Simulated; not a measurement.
**One crystal, many levels of theory: InP (honeycomb monolayer)**

Aim: the gap of InP (honeycomb monolayer) at several levels of theory on one structure, with the time that each takes.

Main program and level: unnamed code; density functionals, hybrids and G0W0, plane waves, PAW.

## 1. The starting structure

The cell holds 2 atoms: 1 In and 1 P. Cell: a = 4.172 Å, b = 4.172 Å, c = 24.200 Å, α = 90.0°, β = 90.0°, γ = 120.0°. Vacuum lies along c.

The structure was relaxed with PBEsol. The runs that relaxed it are not among those shown. The Coulomb interaction is cut off across the vacuum.

The logs state that the PAW files were generated under PBE.

## 2. PBEsol on the 6×6×1 mesh

Levels along a band path and on the mesh show where this functional puts the band edges.

This step: DFT, PBEsol, plane waves, PAW; PAW set soft_1.

input.yaml reads:

```yaml
crystal:
  lattice:
    - [4.1722798442, 0.0, 0.0]
    - [-2.0861399221, 3.6133003367, 0.0]
    - [0.0, 0.0, 24.2]
  atoms:
    - { symbol: In, position: [0.3333333333, 0.6666666667, 0.4901038385] }
    - { symbol: P, position: [0.6666666667, 0.3333333333, 0.5098961615] }
  periodic: [true, true, false]
kpoints:
  mp_grid: { grid: [6, 6, 1] }
  band_path:
    path:
      - [0, 0, 0]
      - [0.5, 0, 0]
      - [0.3333333333333, 0.3333333333333, 0]
      - [0, 0, 0]
    npoints: 10
hamiltonian:
  xc: pbesol
  pseudopotentials: { kind: paw, paw: { folder: soft_1 }, xc_functional: pbe }
scf:
  occupations: { method: fermi_dirac, width: 0.02 }
  n_extra_bands: 4
output:
  eigenvalues: true
  write_density: true
  write_potential: true
  elf: true
  volumetric_format: npy
```

Run with:

```sh
$ dft run input.yaml --threads 8 --pin off --max-ram 17510MiB --backend cpu --events-out ev --progress --plain --runs-dir out
```

Numbers of over 12 decimals in the logs are rounded to 6 here.

Log:

```text
scf.n_extra_bands = 4 over 9 filled bands (N_el = 18.0): the run solves 13 bands
Engine: dft, aarch64-unknown-linux-gnu
Pseudopotentials: kind: paw
Pseudopotential: In, paw, valence charge 13, recommended cutoff 420 eV (normal), soft_1/In.paw
Pseudopotential: P, paw, valence charge 5, recommended cutoff 420 eV (normal), soft_1/P.paw
Functional definition: PBEsol
  exchange = pbesol_x
  correlation = pbesol_c
Crystal: 2 atoms, lattice volume = 364.832 Å³
Basis set: ecut = 420 eV, 7035 PW (Γ)
Bands: 13, of which v1, the nominal top of the filled ones, is band 9 counted from 1 (8 counted from 0)
Symmetry: 6 space group operations
Space group: P3m1 (ITA 156), of the structure as read, at distance tolerance 7.1e-5 Å
k-points: 7 of 36 (time reversal used)
Non-local potential: In, projectors of the file, l = 0: 2, l = 1: 2, l = 2: 2, l = 3: 1
Non-local potential: P, projectors of the file, l = 0: 2, l = 1: 2, l = 2: 1
PAW form: soft (Blöchl's): semilocal exchange-correlation on the pseudo side does not see the compensation charge
PAW frozen core: In, regenerated for the run's functional, and the local potential with it (the file was generated under x = pbe(κ = 0.804, μ = 0.219515), c = pbe(β = 0.066725))
PAW frozen core: P, regenerated for the run's functional, and the local potential with it (the file was generated under x = pbe(κ = 0.804, μ = 0.219515), c = pbe(β = 0.066725))
PAW one-centre angular grid: In, 590 points (default); XC on 64 Gauss nodes
PAW one-centre angular grid: P, 110 points (default); XC on 64 Gauss nodes
Initial density: superposition of atomic densities (neutral atoms: chi_scale 0, normalization atom)
Initial wavefunctions: pseudopotential atomic-orbital guess
Functional: x = pbesol(κ = 0.804, μ = 0.123457), c = pbesol(β = 0.046)
SCF iter   1: F=—  HF=-6265.535654 eV  |F-HF|=—  |Δ(HF+E_count)|=         —  Δρ=1.60e-2  dr2=2.36e0  ethr=3.10e-3  ⟨swp⟩=12.6  Hψ=956  notcnv=0
preconditioner: auto → none  [insulator: Δε(μ)=1.606 eV  Ē_g=13.724 eV  σ=0.020 eV  W_gap=1.00  n_scr=12 (ndim 8)  ℏωp=8.2 eV  f_vac=0.767  D(μ)=0.00/eV (n_scr^D=0)  ε∞_Penn≈1.4]
SCF iter   2: F=—  HF=-6265.246852 eV  |F-HF|=—  |Δ(HF+E_count)|=   2.89e-1  Δρ=1.08e-2  dr2=1.92e0  ethr=3.10e-3  ⟨swp⟩=4.4  Hψ=306  notcnv=0
SCF iter   3: F=—  HF=-6264.939244 eV  |F-HF|=—  |Δ(HF+E_count)|=   3.08e-1  Δρ=4.89e-3  dr2=2.42e-1  ethr=3.10e-3  ⟨swp⟩=5.0  Hψ=389  notcnv=0
SCF iter   4: F=—  HF=-6264.895249 eV  |F-HF|=—  |Δ(HF+E_count)|=   4.40e-2  Δρ=2.42e-3  dr2=2.13e-2  ethr=1.34e-3  ⟨swp⟩=4.1  Hψ=247  notcnv=0
SCF iter   5: F=—  HF=-6264.894002 eV  |F-HF|=—  |Δ(HF+E_count)|=   1.25e-3  Δρ=4.83e-4  dr2=2.24e-3  ethr=1.18e-4  ⟨swp⟩=4.6  Hψ=244  notcnv=0
SCF iter   6: F=—  HF=-6264.893622 eV  |F-HF|=—  |Δ(HF+E_count)|=   3.80e-4  Δρ=1.14e-4  dr2=1.24e-4  ethr=1.24e-5  ⟨swp⟩=3.3  Hψ=202  notcnv=0
SCF iter   7: F=—  HF=-6264.893606 eV  |F-HF|=—  |Δ(HF+E_count)|=   1.60e-5  Δρ=2.30e-5  dr2=1.97e-6  ethr=6.90e-7  ⟨swp⟩=2.7  Hψ=163  notcnv=0
SCF iter   8: F=—  HF=-6264.893569 eV  |F-HF|=—  |Δ(HF+E_count)|=   3.73e-5  Δρ=6.97e-6  dr2=5.55e-7  ethr=1.09e-8  ⟨swp⟩=3.3  Hψ=198  notcnv=0
SCF iter   9: F=-6264.893569 eV  HF=-6264.893569 eV  |F-HF|=7.95e-10  |Δ(HF+E_count)|=  8.77e-10  Δρ=9.20e-7  dr2=3.56e-9  ethr=5.56e-10  ⟨swp⟩=4.9  Hψ=493  notcnv=0
SCF 1 converged in 9 iterations: F = -6264.893569 eV  dr2 = 3.56e-9
[...]
NSCF: frozen V_eff on 31 k-points
WARN: The output density's exchange-correlation potential varies sharply where the density is thin. Do not read a vacuum level from v_tot or v_xc, or from such a field of the output density. On a cell that repeats whose density bears no net charge and no dipole along the vacuum's axis use v_es (v_loc + v_h of the components); under efield.dipole_correction with no amplitude use v_es + v_field, which holds any externa [...]
SCF converged after 9 iterations
Free energy (F): -6264.893569 eV
Harris-Foulkes:  -6264.893569 eV  (|F-HF|=7.95e-10)
Internal energy: -6264.893569 eV  (E = F + TS)
E sigma→0 (E₀):  -6264.893569 eV
Fermi energy:    -4.627594 eV
--- Per-component energies (eV) ---
  E_band       = -264.663217
  E_kinetic    = 285.664912
  E_local      = -11742.806852  (includes V_loc(G=0)·N_el)
  E_nonlocal   = 361.031751
  E_hartree    = 5632.397502
  E_xc         = -212.414092
  E_vxc        = -148.708340  (∫ρ·V_xc dr)
  E_paw        = -4681.011111  (= ΣΔE_a)
  E_vpaw       = -284.639956  (= ΣTr[D̂ρ^β])
  E_aug_tail   = 0.000141  (compensation charges beyond the density's cutoff)
  E_ewald      = 4091.962180
  E_core_change = 0.282000  (= ΣΔE_core)
  E_smearing   = -0.000000  (= −TS)
  E_closure    = -0.000000  (closes the sum)
  Σ components = -6264.893569   (vs F -6264.893569, Δ=0.00e0)
--- Band table (eV; the first three rows and the last of 7) ---
  k-point 0: bands = [... 5 lower, -15.4009, -7.2229, -5.3932, -5.3932, -4.0526, -1.5553, -0.2637, -0.2637]
  k-point 1: bands = [... 5 lower, -15.1602, -7.5928, -6.5908, -5.8272, -2.8586, -1.4208 (-1.4208°), -0.3539, 0.1051]
  k-point 2: bands = [... 5 lower, -14.5214, -9.5119, -6.4929, -6.0888, -2.8295, -1.9914, 0.2258, 1.0240]
  k-point 6: bands = [... 5 lower, -13.7726, -10.4893, -8.2214, -5.2164, -3.0544, 0.2111, 0.2982, 1.7178]
  ° read free of the cell's end (the report's vacuum.weakly_bound_levels)
```

Run time: 1.9 s. Hardware: 8 threads of Arm Neoverse V1, shared host; peak memory 0.59 GiB; 13 s of CPU time.

Numbers from this step:

* filled bands: 9
* gap: 1.164 eV
* valence top at: K
* conduction bottom at: Γ
* least direct gap: 1.341 eV
* cell height: 24.2 Å
* thickness between outer atoms: 0.4790 Å
* ionisation potential (top face): 5.688 eV
* electron affinity (top face): 4.524 eV

Over mesh and path the gap is 1.164 eV, from k = (0.333, 0.333, 0.000) to k = Γ. The least direct gap found is 1.341 eV, at k = Γ. The program's warnings for this run: xc potential rough in thin density.

## 3. PBEsol+SOC on the 6×6×1 mesh

This run has two-component orbitals with spin-orbit coupling.

This step: DFT, PBEsol with spin-orbit coupling, plane waves, PAW; PAW set soft_1.

input.yaml, the sections that differ from step 2:

```yaml
hamiltonian:
  xc: pbesol
  pseudopotentials: { kind: paw_fr, paw: { folder: soft_1 }, xc_functional: pbe }
scf:
  occupations: { method: fermi_dirac, width: 0.02 }
  n_extra_bands: 8
magnetization:
  noncollinear: true
  spin_orbit: true
output:
  eigenvalues: true
# crystal, kpoints: as in step 2
```

Log:

```text
[...]
non-collinear run that drives no moment, with spin-orbit: no starting moment large enough to seed its density (crystal.atoms[].spin), no starting occupations that ask for one, no magnetisation constraint and no magnetic field, so the semilocal B_xc is pinned to zero
Crystal: 2 atoms, lattice volume = 364.832 Å³
Basis set: ecut = 420 eV, 7035 PW (Γ)
Bands: 26, of which v1, the nominal top of the filled ones, is band 18 counted from 1 (17 counted from 0)
Symmetry: 6 space group operations + 6 with time reversal
[...]
k-points: 7 of 36 (time reversal used)
Projection manifold: j_resolved (fully-relativistic pseudo-atomic orbitals)
[...]
SCF iter   1: F=—  HF=-6267.406650 eV  |F-HF|=—  |Δ(HF+E_count)|=         —  Δρ=1.58e-2  dr2=2.30e0  dr2_m=0.00e0 (ungated)  ethr=3.10e-3  |M|=0.00e0 ∫|m|=0.00e0 μB  |m|>n=0.0e0 m-floor=0.0e0 τ_xc=0.0e0  β_m=0.30  ⟨swp⟩=15.4  Hψ=1859  notcnv=0
[...]
SCF converged after 9 iterations
Magnetization: |M| = 0.0000 μB,  M = (+0.0000, +0.0000, +0.0000) μB
Absolute magnetization: 0.0000 μB (∫|m|)
  site 0: m = (+0.0000, +0.0000, +0.0000) μB, |m| = 0.0000 μB  (R = 1.01 Å)
  site 1: m = (+0.0000, +0.0000, +0.0000) μB, |m| = 0.0000 μB  (R = 1.01 Å)
Free energy (F): -6266.774152 eV
[...]
Internal energy: -6266.774152 eV  (E = F + TS)
E sigma→0 (E₀):  -6266.774152 eV
Fermi energy:    -4.626888 eV
[...]
--- Band table (eV; the first three rows and the last of 7) ---
  k-point 0: bands = [... 14 lower, -5.4562, -5.4562, -5.3417, -5.3417, -4.0512, -4.0512, -1.5578 (-1.5580°), -1.5578 (-1.5580°), ... 4 higher]
  k-point 1: bands = [... 14 lower, -6.6316, -6.5640, -5.8354, -5.8261, -2.8686, -2.8505, -1.4452 (-1.4452°), -1.4075 (-1.4075°), ... 4 higher]
  k-point 2: bands = [... 14 lower, -6.5050, -6.5029, -6.1007, -6.0756, -2.8406, -2.8237, -1.9980, -1.9904, ... 4 higher]
  k-point 6: bands = [... 14 lower, -8.2886, -8.1662, -5.2291, -5.2087, -3.0669, -3.0561, 0.2019, 0.2239, ... 4 higher]
  ° read free of the cell's end (the report's vacuum.weakly_bound_levels)
```

Elapsed: 9.4 s, on 8 threads; peak memory 1.3 GiB.

Numbers from this step:

- filled bands: 18
- gap: 1.157 eV
- valence top at: K
- conduction bottom at: Γ
- least direct gap: 1.290 eV
- cell height: 24.2 Å
- thickness between outer atoms: 0.4790 Å
- ionisation potential (top face): 5.678 eV
- electron affinity (top face): 4.521 eV

Over mesh and path the gap is 1.157 eV, from k = (0.333, 0.333, 0.000) to k = Γ. The least direct gap found is 1.290 eV, at k = Γ. PBEsol+SOC against PBEsol: 1.157 − 1.164 = −0.007 eV, with the same mesh, set of files (read in its fully relativistic form for the spin-orbit run) and cutoff, and both edges at the same k points.

## 4. r2SCAN on the 6×6×1 mesh

r2SCAN is a meta-GGA: it depends on the kinetic-energy density as well as on the density and its gradient.

This step: DFT, r2SCAN, plane waves, PAW; PAW set soft_1.

input.yaml, the sections that differ from step 3:

```yaml
kpoints:
  mp_grid: { grid: [6, 6, 1] }
  band_path:
    path: [[0.0, 0.0, 0.0], [0.5, 0.0, 0.0], [0.3333333333, 0.3333333333, 0.0]]
    npoints: 1
hamiltonian:
  xc: r2scan
  pseudopotentials: { kind: paw, paw: { folder: soft_1 } }
scf:
  occupations: { method: fixed }
  n_extra_bands: 4
# crystal, output: as in step 3
# magnetization: removed
```

Log:

```text
[...]
Crystal: 2 atoms, lattice volume = 364.832 Å³
Basis set: ecut = 500 eV, 9335 PW (Γ), exchange–correlation on 128×128×720 points (64 copies of the dense FFT grid, shifted against one another)
Bands: 13, of which v1, the nominal top of the filled ones, is band 9 counted from 1 (8 counted from 0)
Symmetry: 6 space group operations
[...]
k-points: 7 of 36 (time reversal used)
[...]
k-point 0: bands = [... 5 lower, -15.9221, -7.3773, -5.4922, -5.4922, -3.6855, -1.3496 (-1.3502°), -0.0852, 0.0597]
  k-point 1: bands = [... 5 lower, -15.6718, -7.6744, -6.7274, -5.9381, -2.5781, -1.1687 (-1.1689°), -0.0520, 0.2704]
  k-point 2: bands = [... 5 lower, -15.0127, -9.6500, -6.6283, -6.2215, -2.5874, -1.7212, 0.4663, 1.2231]
  k-point 6: bands = [... 5 lower, -14.2538, -10.6412, -8.3871, -5.3425, -2.8839, 0.4743, 0.7127, 2.0751]
  ° read free of the cell's end (the report's vacuum.weakly_bound_levels)
[key lines of the parts left out:]
SCF converged after 9 iterations
Free energy (F): -6370.754894 eV
Fermi energy:    -5.342540 eV
```

Wall time 2.9 s (8 threads); peak memory 1.2 GiB.

This step gave:

```
gap                             : 1.657 eV
valence top at                  : K
conduction bottom at            : Γ
least direct gap                : 1.807 eV
ionisation potential (top face) : 5.883 eV
electron affinity (top face)    : 4.226 eV
```

Over mesh and listed points the gap is 1.657 eV, from k = (0.333, 0.333, 0.000) to k = Γ. The least direct gap found is 1.807 eV, at k = Γ. r2SCAN against PBEsol: 1.657 − 1.164 = +0.493 eV. The runs also differ in plane-wave cutoff (420 eV and 500 eV), so how much of this comes from the functional alone is not known.

## 5. HSE06 on the 3×3×1 mesh

HSE06 mixes in a quarter of exact exchange at short range.

This step: DFT, HSE06, plane waves, PAW; PAW set soft_1.

input.yaml: that of step 4 with these lines changed.

```diff
@@ -10,3 +10,3 @@
 kpoints:
-  mp_grid: { grid: [6, 6, 1] }
+  mp_grid: { grid: [3, 3, 1] }
   band_path:
@@ -15,3 +15,3 @@
 hamiltonian:
-  xc: r2scan
+  xc: hse06
   pseudopotentials: { kind: paw, paw: { folder: soft_1 } }
@@ -20,2 +20,3 @@
   n_extra_bands: 4
+  convergence: { dr2_threshold: 1.0e-10 }
 output:
```

Log:

```text
[...]
davidson cushion auto → on  (no smearing: the cushion is to keep the highest requested band from converging to the state above it; pin scf.eigensolver.cushion to override)
Crystal: 2 atoms, lattice volume = 364.832 Å³
Basis set: ecut = 420 eV, 7035 PW (Γ)
Bands: 13, of which v1, the nominal top of the filled ones, is band 9 counted from 1 (8 counted from 0)
Symmetry: 6 space group operations
[...]
k-points: 3 of 9 (time reversal used)
[...]
Internal energy: -6357.397479 eV  (E = F + TS)
E sigma→0 (E₀):  -6357.397479 eV
Fermi energy:    -5.514474 eV
[...]
--- Band table (eV) ---
  k-point 0: bands = [... 5 lower, -16.7664, -7.6908, -5.7258, -5.7258, -3.4301, -1.3925, -0.1700, 0.2897]
  k-point 1: bands = [... 5 lower, -15.8053, -10.0740, -6.8915, -6.4397, -2.2918, -1.5259, 0.3494, 1.1013]
  k-point 2: bands = [... 5 lower, -15.0090, -11.1366, -8.6970, -5.5145, -2.6345, 0.5883, 1.1040, 1.9916]
  the weakly bound empty levels are not read free of the cell's end (exact_exchange)
[key lines of the parts left out:]
Free energy (F): -6357.397479 eV
```

It took 9.1 s on 8 threads; peak memory 0.86 GiB; 50 s of CPU time.

This step gave:

```yaml
gap: 2.084 eV
valence_top_at: K
conduction_bottom_at: Γ
least_direct_gap: 2.296 eV
ionisation_potential_top_face: 6.074 eV
electron_affinity_top_face: 3.990 eV
exact_exchange_fraction: 0.25
```

Over mesh and listed points the gap is 2.084 eV, from k = (0.333, 0.333, 0.000) to k = Γ. The least direct gap found is 2.296 eV, at k = Γ. HSE06 against PBEsol: 2.084 − 1.164 = +0.920 eV. The runs also differ in mesh (6×6×1 and 3×3×1), so how much of this comes from the functional alone is not known.

## 6. PBE0 on the 3×3×1 mesh

PBE0 mixes in a quarter of exact exchange at all distances.

This step: DFT, PBE0, plane waves, PAW; PAW set soft_1.

input.yaml: that of step 5 with these lines changed.

```diff
@@ -15,3 +15,3 @@
 hamiltonian:
-  xc: hse06
+  xc: pbe0
   pseudopotentials: { kind: paw, paw: { folder: soft_1 } }
@@ -20,4 +20,7 @@
   n_extra_bands: 4
-  convergence: { dr2_threshold: 1.0e-10 }
 output:
   eigenvalues: true
+  write_density: true
+  write_potential: true
+  elf: true
+  volumetric_format: npy
```

Log:

```text
[...]
Crystal: 2 atoms, lattice volume = 364.832 Å³
Basis set: ecut = 420 eV, 7035 PW (Γ)
Bands: 13, of which v1, the nominal top of the filled ones, is band 9 counted from 1 (8 counted from 0)
Symmetry: 6 space group operations
[...]
k-points: 3 of 9 (time reversal used)
[...]
Internal energy: -6356.872548 eV  (E = F + TS)
E sigma→0 (E₀):  -6356.872548 eV
Fermi energy:    -5.877511 eV
[...]
--- Band table (eV) ---
  k-point 0: bands = [... 5 lower, -17.1981, -8.1133, -6.0933, -6.0933, -3.0793, -1.1022, -0.0653, 0.4755]
  k-point 1: bands = [... 5 lower, -16.2343, -10.4816, -7.2703, -6.8248, -1.9399, -1.1787, 0.5911, 1.2664]
  k-point 2: bands = [... 5 lower, -15.4346, -11.5573, -9.0889, -5.8775, -2.2959, 0.9346, 1.4826, 2.3146]
  the weakly bound empty levels are not read free of the cell's end (exact_exchange)
[key lines of the parts left out:]
Free energy (F): -6356.872548 eV
```

Run time: 8.8 s. Hardware: 8 threads; peak memory 0.86 GiB; 48 s of CPU time.

This step gave:

```
gap                             : 2.798 eV
valence top at                  : K
conduction bottom at            : Γ
least direct gap                : 3.014 eV
ionisation potential (top face) : 6.442 eV
electron affinity (top face)    : 3.644 eV
exact-exchange fraction         : 0.25
```

Over mesh and listed points the gap is 2.798 eV, from k = (0.333, 0.333, 0.000) to k = Γ. The least direct gap found is 3.014 eV, at k = Γ. PBE0 against HSE06: 2.798 − 2.084 = +0.714 eV, with the same mesh, files and cutoff, and both edges at the same k points. The program's warnings for this run: xc potential rough in thin density.

## 7. G0W0@PBEsol, 6×6×1 mesh, 707 empty bands, screening to 90 eV, PAW set soft_1 files

G0W0 replaces the xc potential by a self-energy built once from the orbitals of the start. Levels are corrected in the window of bands that the input names, at points of the mesh.

This step: G0W0 on PBEsol, plane waves, PAW; PAW set soft_1.

input.yaml reads:

```yaml
crystal:
  lattice:
    - [4.1722798442, 0.0, 0.0]
    - [-2.0861399221, 3.6133003367, 0.0]
    - [0.0, 0.0, 24.2]
  atoms:
    - { symbol: In, position: [0.3333333333, 0.6666666667, 0.4901038385] }
    - { symbol: P, position: [0.6666666667, 0.3333333333, 0.5098961615] }
  periodic: [true, true, false]
kpoints:
  mp_grid: { grid: [6, 6, 1] }
hamiltonian:
  xc: pbesol
  pseudopotentials: { kind: paw, paw: { folder: soft_1 }, xc_functional: pbe }
scf:
  occupations: { method: fixed }
  convergence: { dr2_threshold: 1.0e-10 }
gw:
  n_empty_bands: 707
  ecut_chi: 90.0
  qp_bands: [v2, c2]
  qp_kpoints: band_edges
  screening: { model: contour_deformation }
```

Log:

```text
[...]
Crystal: 2 atoms, lattice volume = 364.832 Å³
Basis set: ecut = 420 eV, 7035 PW (Γ)
Bands: 13, of which v1, the nominal top of the filled ones, is band 9 counted from 1 (8 counted from 0)
Symmetry: 6 space group operations
[...]
k-points: 7 of 36 (time reversal used)
[...]
1    11     -1.4207    -4.6689    -3.0482    -8.0157  0.7019    -1.1219    -1.1222  root
[...]
6     8     -8.2214   -15.0138     2.3766   -12.0822  0.6239    -8.8043    -8.7764  root
     6     9     -5.2164   -14.3311     1.3855   -12.3449  0.6629    -5.8466    -5.8170  root
     6    10     -3.0543    -6.3779    -3.3007   -10.0509  0.6999    -2.6725    -2.6821  root
     6    11      0.2111    -3.7259    -3.4172    -7.3907  0.7325     0.4674     0.4587  root
[key lines of the parts left out:]
SCF converged after 11 iterations
Free energy (F): -6264.893569 eV
Fermi energy:    -5.216368 eV
```

Elapsed: 5.5 min, on 8 threads; peak memory 14 GiB; 42 min of CPU time.

This step gave:

| Quantity | Value |
| --- | --- |
| bands summed | 716 |
| plane waves in the screening matrix | 739 |
| G0W0 gap over the corrected points | 2.260 eV |
| k of the valence top | 0.3333, 0.3333, 0 |
| k of the conduction bottom | 0, 0, 0 |
| starting gap on the mesh | 1.164 eV |
| Z at the valence top | 0.6629 |
| Z at the conduction bottom | 0.7068 |
| least direct G0W0 gap over the corrected points | 2.396 eV |

Over 6 of 7 irreducible mesh points the G0W0 gap is 2.260 eV, from k = (0.333, 0.333, 0.000) to k = Γ. The PBEsol gap of this run on the mesh is 1.164 eV. The two states that bound the G0W0 gap lie that far apart at the start, so the correction of the gap is 2.260 − 1.164 = +1.096 eV.

(Part 1 of 2 ends here.)

[Paths, hosts, dates, memory and timing lines, banners, echoed tables and standing remarks are left out of the program output.]

[Logs are printed without paths, hosts, clocks, repeated set-up lines and the standing remarks that a program may print on its own settings, such as how far it seeks lower states.]

[Runs of the session that timed out or met a known fault of the program may be left out.]

[Cells called generated may have been cut or substituted from an entry of the Crystallography Open Database or the Materials Project.]

[Hosts, paths, dates, database ids (printed as entryN), source tags and the programs' standing remarks are cut or masked in the printed files.]
